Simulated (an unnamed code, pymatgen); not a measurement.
**Thermal motion in the pattern of MnAl2**

Space group P4/mmm (no. 123), a = 2.7054 Å, c = 6.0859 Å.

| site | atom | x | y | z |
| --- | --- | --- | --- | --- |
| 1a | Mn | 0 | 0 | 0 |
| 2h | Al | 1/2 | 1/2 | 0.7206 |

The structure is made up (other elements in a known structure type) and was relaxed with DFT (PBEsol) in that symmetry; it need not be stable.

Calculated with pymatgen: kinematic powder X-ray diffraction, neutral independent atoms without anomalous dispersion, Lorentz-polarisation factor of an unpolarised beam without monochromator.

Radiation: X-rays of λ = 0.7293 Å; lines of intensity 1 or more, those present in all columns. Columns: (0) no thermal factor; (1) isotropic B of 1.1 Å² (Mn) and 1.84 Å² (Al); (2) isotropic B of 2.2 Å² (Mn) and 3.68 Å² (Al); (3) larger B, to be found. The cell is held.

| 2θ (°) | hkl | s² (Å⁻²) | I (0) | I (1) | I (2) | I (3) |
| --- | --- | --- | --- | --- | --- | --- |
| 6.87 | 001 | 0.0067 | 77.0 | 90.8 | 100.0 | 100.0 |
| 16.96 | 101 | 0.0409 | 68.4 | 74.0 | 74.7 | 63.0 |
| 20.71 | 003 | 0.0608 | 15.9 | 16.1 | 15.2 | 11.3 |
| 20.78 | 102 | 0.0612 | 100.0 | 100.0 | 93.5 | 67.7 |
| 21.98 | 110 | 0.0683 | 45.4 | 44.4 | 40.6 | 28.1 |
| 23.05 | 111 | 0.0751 | 13.4 | 13.9 | 13.5 | 10.3 |
| 25.97 | 103 | 0.0949 | 3.1 | 3.5 | 3.5 | 3.0 |
| 27.73 | 004 | 0.1080 | 8.4 | 7.4 | 6.1 | 3.5 |
| 30.38 | 113 | 0.1291 | 19.2 | 16.2 | 12.8 | 6.7 |
| 31.28 | 200 | 0.1366 | 15.1 | 12.1 | 9.1 | 4.3 |
| 32.06 | 201 | 0.1434 | 4.4 | 4.0 | 3.4 | 2.0 |
| 35.66 | 114 | 0.1763 | 14.4 | 10.5 | 7.2 | 2.8 |
| 35.79 | 211 | 0.1775 | 12.9 | 10.0 | 7.3 | 3.2 |
| 37.81 | 203 | 0.1974 | 8.9 | 6.2 | 4.1 | 1.5 |
| 37.85 | 212 | 0.1978 | 28.7 | 19.3 | 12.3 | 4.2 |
| 38.36 | 105 | 0.2029 | 11.8 | 7.9 | 5.0 | 1.7 |

**Question.** What mean B follows from the first and last columns?

ln(I/I₀) falls as −2B s², with s = sin θ/λ. The slope over the lines that keep I > 1.5 is -11.03 Å², so B ≈ 5.52 Å². The last column used isotropic B of 4.4 Å² (Mn) and 7.36 Å² (Al); the stronger scatterers weigh most. In terms of ⟨u²⟩ = B/8π², that is 0.0699 Å².

Wall times in the study that this comes from, which may hold more runs than are used here (MnAl2), all on 4 threads of Arm Neoverse V1, shared host:

| program | run | level | atoms | k-mesh | cutoff | runs | wall time |
| --- | --- | --- | --- | --- | --- | --- | --- |
| pymatgen | X-ray powder pattern | – | – | – | – | 4 | 1.3 to 1.4 s each |
| unnamed code | cell relaxation | PBEsol, spin-polarised | 3 | 9×9×5 | 420 eV | 1 | 8.5 s |

[A formula made up here can match a known compound.]
